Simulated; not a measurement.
## The 1T-ZnF2 bilayer (AA) under a gate

Aim: charge, voltage and capacitance of the 1T-ZnF2 bilayer (AA) in a field-effect set-up.

Program: an electronic-structure code. Level of theory: plane-wave DFT, PBE-D3(BJ), built-in PAW, in the first sound run; inputs show where later runs differ. Results are calculated unless marked as measured.

Report form: the programs' logs are mostly left out.

### Step 1. The starting structure

The cell holds 6 atoms: 4 F and 2 Zn. Cell: a = 2.439 Å, b = 2.439 Å, c = 44.650 Å, α = 90.0°, β = 90.0°, γ = 120.0°. Regions: layer 1: 1T-ZnF2, 3 atoms (2 F and 1 Zn); layer 2: 1T-ZnF2, 3 atoms (2 F and 1 Zn). Vacuum lies along c.

### Step 2. Relaxation

The starting cell is a guess, so the in-plane lattice and the atoms are relaxed first, with the slab cut off from its images along the normal.

Input file input.yaml:

```yaml
crystal:
  lattice:
    - [2.438894, 0.0, 0.0]
    - [-1.219447, 2.1121441611, 0.0]
    - [0.0, 0.0, 44.6497303064]
  atoms:
    - { symbol: F, position: [0.6666666667, 0.3333333333, 0.42329483] }
    - { symbol: Zn, position: [0.0, 0.0, 0.4465297425] }
    - { symbol: F, position: [0.3333333333, 0.6666666667, 0.469764655] }
    - { symbol: F, position: [0.6666666667, 0.3333333333, 0.530235345] }
    - { symbol: Zn, position: [0.0, 0.0, 0.5534702575] }
    - { symbol: F, position: [0.3333333333, 0.6666666667, 0.57670517] }
  periodic: [true, true, false]
kpoints:
  mp_grid: { grid: [18, 18, 1] }
hamiltonian:
  xc: pbe
  dispersion: d3bj
scf:
  occupations: { method: fermi_dirac, width: 0.05 }
  convergence: { dr2_threshold: 1.0e-09 }
relax:
  f_tol: 0.004
  max_steps: 90
  cell: {}
output:
  write_potential: true
  write_density: true
  volumetric_format: npy
```

Command:

```bash
$ dft run input.yaml --threads 4 --pin off --max-ram 12288MiB --backend cpu --events-out ev --progress --plain --runs-dir out
```

Wall time 2.3 min (4 threads of Arm Neoverse V1, shared host); peak memory 0.93 GiB.

The steps of the relaxation:

```
step  energy less that of the first step (eV)  largest force component (eV/Å)  volume (Å³)
   1                                   0.0000                          8.8883       230.00
   2                                  -5.4935                          4.5632       253.05
   3                                  -8.3419                          1.7125       277.11
   4                                  -9.2987                          0.3545       302.27
   5                                  -9.3660                          0.0336       312.93
   6                                  -9.3665                          0.0144       312.66
   7                                  -9.3667                          0.0013       312.53
  8*                                 -10.3247                          0.0997       312.53
   9                                 -10.8545                          0.0285       339.92
  10                                 -11.0022                          0.0304       368.46
  11                                 -11.0012                          0.0075       369.91
  12                                 -11.0016                          0.0019       369.80
 13*                                 -11.2108                          0.0067       369.80
  14                                 -11.2322                          0.0145       380.05
  15                                 -11.2273                          0.0513       386.23
  16                                 -11.2289                          0.0141       385.60
  17                                 -11.2292                          0.0004       385.39
 18*                                 -11.2504                          0.0022       385.39
  19                                 -11.2496                          0.0004       386.32
 20*                                 -11.2506                          0.0005       386.32
```

Relaxation steps marked * repeat the geometry before them on a plane-wave basis chosen anew for their cell, so energy and pressure can jump there.

Forces are held to the 12 operations that the run works with; a distortion that breaks them can't arise in this run.

```
cell as run  before  after   change
      a (Å)   2.439  3.161  +29.6 %
      b (Å)   2.439  3.161  +29.6 %
```

The atoms that moved most (Å, along periodic axes as changes of fractional coordinates times the final cell, across vacuum about the mean position):

```
atom     dx     dy      dz  length
  F1  0.000  0.000   0.211   0.211
  F6  0.000  0.000  -0.211   0.211
 Zn5  0.000  0.000  -0.159   0.159
 Zn2  0.000  0.000   0.159   0.159
  F3  0.000  0.000   0.101   0.101
  F4  0.000  0.000  -0.101   0.101
```

The relaxed structure:

```cif
data_structure
_symmetry_space_group_name_H-M 'P 1'
_symmetry_Int_Tables_number 1
_cell_length_a 3.1608
_cell_length_b 3.1608
_cell_length_c 44.6497
_cell_angle_alpha 90.000
_cell_angle_beta 90.000
_cell_angle_gamma 120.000
_cell_volume 386.32
loop_
_atom_site_label
_atom_site_type_symbol
_atom_site_fract_x
_atom_site_fract_y
_atom_site_fract_z
_atom_site_occupancy
F1 F 0.66667 0.33333 0.42801 1
Zn2 Zn 0.00000 0.00000 0.45008 1
F3 F 0.33333 0.66667 0.47202 1
F4 F 0.66667 0.33333 0.52798 1
Zn5 Zn 0.00000 0.00000 0.54992 1
F6 F 0.33333 0.66667 0.57199 1
```

Numbers from this step:

| Property | Result |
| --- | --- |
| gap on the k-mesh | 4.279 eV |

The lattice constant a goes from 2.439 to 3.161 Å.

### Step 3. Gated layer, added electrons 0, start network

The slab is cut off from its images along the normal. A charged sheet stands for each gate, the layer takes the opposite charge, and a barrier ahead of the sheet keeps electrons from leaking to it. The uncharged case sets the zero; a dense mesh is needed because few carriers fill a small part of the zone.

The cell differs from the one that the last finished run ended in (c 44.650 → 43.228 Å).

Input file input.yaml:

```yaml
crystal:
  lattice:
    - [3.1607987831, 0.0, 0.0]
    - [-1.5803993916, 2.7373320424, 0.0]
    - [0.0, 0.0, 43.2284384382]
  atoms:
    - { symbol: F, position: [0.6666666667, 0.3333333333, 0.4256457245] }
    - { symbol: Zn, position: [0.0, 0.0, 0.4484399165] }
    - { symbol: F, position: [0.3333333333, 0.6666666667, 0.4710989211] }
    - { symbol: F, position: [0.6666666667, 0.3333333333, 0.5289010789] }
    - { symbol: Zn, position: [0.0, 0.0, 0.5515600835] }
    - { symbol: F, position: [0.3333333333, 0.6666666667, 0.5743542755] }
  periodic: [true, true, false]
  symmetry: { detect: true }
kpoints:
  mp_grid: { grid: [48, 48, 1] }
  band_path:
    path: [[0, 0, 0], [0.5, 0, 0], [0.33333333, 0.33333333, 0], [0, 0, 0]]
    npoints: 16
hamiltonian:
  xc: pbe
  dispersion: d3bj
scf:
  occupations: { method: fermi_dirac, width: 0.05 }
  convergence: { dr2_threshold: 1.0e-10 }
output:
  forces: true
  eigenvalues: true
  dos: { projected: true, e_range: [-3, 3], de: 0.01 }
  write_potential: true
  write_density: true
  volumetric_format: npy
  elf: true
external_charges:
  - { charge: 0, barrier: 10, axis: 3, height: 29.328, sigma: 0.25 }
```

Run time: 1.7 min. Hardware: 4 threads; peak memory 2 GiB.

Numbers from this step:

| Item | Value |
| --- | --- |
| gap on the k-mesh | 4.280 eV |
| gap along the path | 4.280 eV |
| smallest direct gap along the path | 4.280 eV |
| gap, the smaller of path and mesh | 4.280 eV |
| potential beyond the upper barrier and gate, less the barrier, from the Fermi level | 6.816 eV |

Running mean over a fixed 2.7 Å (it still follows the layers) of the planar mean; beyond a gate it holds the 10 eV model barrier. Electron's electrostatic potential energy less the Fermi level against z:

```
z (Å)  electron's electrostatic potential energy less the Fermi level (eV)
    4                                                                 6.82
    5                                                                 6.82
    6                                                                 6.82
    7                                                                 6.82
    8                                                                 6.82
    9                                                                 6.82
   10                                                                 6.82
   11                                                                 6.82
   12                                                                 6.82
   13                                                                 6.82
   14                                                                 6.82
   15                                                                 6.82
   16                                                                 6.78
   17                                                                 5.18
   18                                                                0.288
   19                                                                -4.58
   20                                                                -3.65
   21                                                                 1.16
   22                                                                 1.81
   23                                                                -2.58
   24                                                                -5.21
   25                                                               -0.952
   26                                                                 4.21
   27                                                                 6.73
   28                                                                 7.27
   29                                                                 10.6
   30                                                                 14.3
   31                                                                 16.8
   32                                                                 16.8
   33                                                                 16.8
   34                                                                 16.8
   35                                                                 16.8
   36                                                                 16.8
   37                                                                 16.8
   38                                                                 16.8
   39                                                                 16.8
```

The density of states has structure finer than the step of the table below, so its rows give means over 0.25 eV, whole bins alone (the curve runs from -3 to 3 eV). Peaks (eV: height): -2.670: 33.6, -2.580: 32.9, -2.350: 28.4.

Table of density of states by energy, zero at the Fermi level of the run, which the smearing sets inside the gap; means over each step:

```
energy (eV)  density of states (states/eV a cell)
      -2.75                                  9.44
      -2.50                                  13.8
      -2.25                                  8.14
      -2.00                                     0
      -1.75                                     0
      -1.50                                     0
      -1.25                                     0
      -1.00                                     0
      -0.75                                     0
      -0.50                                     0
      -0.25                                     0
       0.00                                     0
       0.25                                     0
       0.50                                     0
       0.75                                     0
       1.00                                     0
       1.25                                     0
       1.50                                     0
       1.75                                     0
       2.00                                0.0596
       2.25                                 0.196
       2.50                                 0.209
       2.75                                 0.360
```

Projected DOS per atom over height of the atomic layer and energy from the Fermi level. Layers: F Zn F F Zn F from below.

Values in states/eV, 22 rows by 6 columns, each cell a mean:
```
0.03 0.16 0.03 0.03 0.16 0.03
0.02 0.08 0.01 0.01 0.08 0.02
0.01 0.07 0.01 0.01 0.07 0.01
0.01 0.03 0.01 0.01 0.03 0.01
0.00 0.00 0.00 0.00 0.00 0.00
0.00 0.00 0.00 0.00 0.00 0.00
0.00 0.00 0.00 0.00 0.00 0.00
0.00 0.00 0.00 0.00 0.00 0.00
0.00 0.00 0.00 0.00 0.00 0.00
0.00 0.00 0.00 0.00 0.00 0.00
0.00 0.00 0.00 0.00 0.00 0.00
0.00 0.00 0.00 0.00 0.00 0.00
0.00 0.00 0.00 0.00 0.00 0.00
0.00 0.00 0.00 0.00 0.00 0.00
0.00 0.00 0.00 0.00 0.00 0.00
0.00 0.00 0.00 0.00 0.00 0.00
0.00 0.00 0.00 0.00 0.00 0.00
0.00 0.00 0.00 0.00 0.00 0.00
0.00 0.00 0.00 0.00 0.00 0.00
1.99 2.00 2.05 2.05 2.00 1.99
2.53 2.04 2.52 2.52 2.04 2.53
0.60 0.46 0.40 0.40 0.46 0.60
```
Columns: height of the atomic layer (Å) from 18.4 to 24.8 (not evenly spaced); rows upwards: energy from the Fermi level (eV) from -2.98 to 2.97.

Electronic bands along the path, in eV, zero at the Fermi level of the run, which the smearing sets inside the gap:

```
  point  band 23  band 24  band 25  band 26  band 27  band 28  band 29  band 30
      Γ    -2.27    -2.27    -2.24    -2.24     2.04     2.73     5.60     6.25
halfway    -2.92    -2.67    -2.35    -2.31     3.92     4.33     6.95     7.49
      M    -2.60    -2.59    -2.32    -2.27     6.20     6.22     8.05     8.08
halfway    -2.63    -2.58    -2.48    -2.42     6.41     6.47     8.69     8.74
      K    -2.66    -2.66    -2.50    -2.50     6.67     6.76     9.81    10.08
halfway    -2.83    -2.67    -2.50    -2.40     4.41     4.75     7.37     7.87
      Γ    -2.27    -2.27    -2.24    -2.24     2.04     2.73     5.60     6.25
```

ELF in the ca plane at fractional y = 0.000, with atoms of Zn within 0.2 Å of it. It is the smooth field of the valence electrons, not physical close to the nuclei.

Ten even steps from '0' (0.00) to '9' (0.55), each cell a mean:
```
00000000000000000000021001210000012000210000
00000000000000000001112112110000111112111000
00000000000000000014552112463001553111465210
00000000000000000136995114996103897213898420
00000000000000000025884113785002785212687410
00000000000000000012321221232001232121232100
00000000000000000000012001110000012101210000
00000000000000000000121000210000011000210000
```
Columns run along c (16.0 Å, from fractional 0.25 to 0.62 of the cell), rows up along a (3.2 Å). Atoms in or near the plane, at fractional coordinates: Zn at (0.45, 0.00), Zn at (0.55, 0.00).

Valence density in the ca plane at fractional y = 0.000, with atoms of Zn within 0.2 Å of it. It is the smooth field of the valence electrons, not physical close to the nuclei.

Values in e/Å³, 5 rows by 16 columns, each cell a mean:
```
 0  0  0  0  0  0  0  0  7  1  0  0  1  7  0  0
 0  0  0  0  0  0  0  0  0  0  0  0  0  0  0  0
 0  0  0  0  0  0  0  0  0  0  0  0  0  0  0  0
 0  0  0  0  0  0  0  0  1  0  0  0  0  1  0  0
 0  0  0  0  0  0  0  0 13  2  0  0  2 13  0  0
```
Columns run along c (16.0 Å, from fractional 0.25 to 0.62 of the cell), rows up along a (3.2 Å). Atoms in or near the plane, at fractional coordinates: Zn at (0.45, 0.00), Zn at (0.55, 0.00).

Electrostatic potential energy in the ca plane at fractional y = 0.000, with atoms of Zn within 0.2 Å of it. With pseudopotentials it is smooth inside the atoms' cores, unlike the true potential.

Ten even steps from '0' (-41 eV) to '9' (0 eV), each cell a mean:
```
99999999999999999999861001589999973000489999
99999999999999999999985224799999986323789999
99999999999999999999988778899999998878899999
99999999999999999999998888999999999888999999
99999999999999999999998888999999998888899999
99999999999999999999987557899999987656899999
99999999999999999999973002689999984101589999
99999999999999999999860000489999972000389999
```
Columns run along c (16.0 Å, from fractional 0.25 to 0.62 of the cell; values clipped at the 3rd and 97th percentile), rows up along a (3.2 Å). Atoms in or near the plane, at fractional coordinates: Zn at (0.45, 0.00), Zn at (0.55, 0.00).

The gap, the smaller of path and mesh, is 4.280 eV.

### Step 4. Gated layer, added electrons -1×10¹³ per cm², start atoms

input.yaml, the sections that differ from step 3:

```yaml
total_charge: 0.008652
kpoints:
  mp_grid: { grid: [48, 48, 1] }
output:
  forces: true
  eigenvalues: true
  write_potential: true
  write_density: true
  volumetric_format: npy
external_charges:
  - { charge: 0, barrier: 10, axis: 3, height: 29.328, sigma: 0.25 }
  - { charge: -0.008652, axis: 3, height: 30.828, sigma: 0.5 }
# crystal, hamiltonian, scf: as in step 3
```

The job ended after 2 min (4 threads; peak memory 2 GiB; 8.1 min of CPU time).

Numbers from this step:

* energy at zero smearing: -9874.2707 eV
* potential beyond the upper barrier and gate, less the barrier, from the Fermi level: 9.918 eV

Force by atom:

```
atom  x (eV/Å)  y (eV/Å)  z (eV/Å)    size
  F1    0.0000    0.0000   -0.0015  0.0015
 Zn2    0.0000    0.0000    0.0115  0.0115
  F3    0.0000    0.0000   -0.0098  0.0098
  F4    0.0000    0.0000   -0.0207  0.0207
 Zn5    0.0000    0.0000    0.0775  0.0775
  F6    0.0000    0.0000   -0.0563  0.0563
```

Against the uncharged case this takes -3.10 V.

### Step 5. Gated layer, added electrons -2×10¹³ per cm², start atoms

Changes to input.yaml since step 4:

```diff
@@ -14,3 +14,3 @@
   symmetry: { detect: true }
-total_charge: 0.008652
+total_charge: 0.017304
 kpoints:
@@ -31,2 +31,2 @@
   - { charge: 0, barrier: 10, axis: 3, height: 29.328, sigma: 0.25 }
-  - { charge: -0.008652, axis: 3, height: 30.828, sigma: 0.5 }
+  - { charge: -0.017304, axis: 3, height: 30.828, sigma: 0.5 }
```

Run time: 1.9 min. Hardware: 4 threads; peak memory 2 GiB.

Against the uncharged case this takes -4.18 V.

### Step 6. Gated layer, added electrons -4×10¹³ per cm², start atoms

Changes to input.yaml since step 5:

```diff
@@ -14,3 +14,3 @@
   symmetry: { detect: true }
-total_charge: 0.017304
+total_charge: 0.034609
 kpoints:
@@ -31,2 +31,2 @@
   - { charge: 0, barrier: 10, axis: 3, height: 29.328, sigma: 0.25 }
-  - { charge: -0.017304, axis: 3, height: 30.828, sigma: 0.5 }
+  - { charge: -0.034609, axis: 3, height: 30.828, sigma: 0.5 }
```

Elapsed: 2.2 min, on 4 threads; peak memory 2 GiB; 8.8 min of CPU time.

Against the uncharged case this takes -6.29 V.

### Step 7. Gated layer, added electrons -7×10¹³ per cm², start atoms

Changes to input.yaml since step 6:

```diff
@@ -14,3 +14,3 @@
   symmetry: { detect: true }
-total_charge: 0.034609
+total_charge: 0.060565
 kpoints:
@@ -31,2 +31,2 @@
   - { charge: 0, barrier: 10, axis: 3, height: 29.328, sigma: 0.25 }
-  - { charge: -0.034609, axis: 3, height: 30.828, sigma: 0.5 }
+  - { charge: -0.060565, axis: 3, height: 30.828, sigma: 0.5 }
```

Wall time 2.1 min (4 threads); peak memory 2 GiB.

Against the uncharged case this takes -9.43 V.

### Step 8. Gated layer, added electrons -11×10¹³ per cm², start atoms

Changes to input.yaml since step 7:

```diff
@@ -14,3 +14,3 @@
   symmetry: { detect: true }
-total_charge: 0.060565
+total_charge: 0.095174
 kpoints:
@@ -31,2 +31,2 @@
   - { charge: 0, barrier: 10, axis: 3, height: 29.328, sigma: 0.25 }
-  - { charge: -0.060565, axis: 3, height: 30.828, sigma: 0.5 }
+  - { charge: -0.095174, axis: 3, height: 30.828, sigma: 0.5 }
```

The job ended after 2.5 min (4 threads; peak memory 2 GiB; 10 min of CPU time).

Running mean over a fixed 2.7 Å (it still follows the layers) of the planar mean; beyond a gate it holds the 10 eV model barrier. Electron's electrostatic potential energy less the Fermi level against z:

z (Å), electron's electrostatic potential energy less the Fermi level (eV) and a bar from the least value:
```
        4        8.8 ###########
        5        8.8 ###########
        6        8.8 ###########
        7        8.8 ###########
        8        8.8 ###########
        9        8.8 ###########
       10        8.8 ###########
       11        8.8 ###########
       12        8.8 ###########
       13        8.8 ###########
       14        8.8 ###########
       15        8.8 ###########
       16        8.7 ##########
       17        7.1 #########
       18        2.3 #####
       19       -2.6 
       20       -1.7 #
       21        3.1 #####
       22        3.8 ######
       23       -0.5 ##
       24       -2.9 
       25        2.0 ####
       26        8.4 ##########
       27       12.7 ##############
       28       15.2 ################
       29       20.6 #####################
       30       26.0 ##########################
       31       29.7 #############################
       32       30.3 ##############################
       33       30.4 ##############################
       34       30.4 ##############################
       35       30.4 ##############################
       36       30.4 ##############################
       37       30.4 ##############################
       38       30.4 ##############################
       39       30.4 ##############################
```

Against the uncharged case this takes -13.59 V.

(Continued in part 2 of 2.)

[Logs are printed without paths, hosts, clocks, repeated set-up lines and the standing remarks that a program may print on its own settings, such as how far it seeks lower states.]

[Hosts, paths, dates, database ids (printed as entryN), source tags and the programs' standing remarks are cut or masked in the printed files.]

[Maps of the electrostatic potential energy from the program leave out the sawtooth potential of an applied field or a dipole correction, so their vacuum need not be flat; planar profiles and work functions include it.]
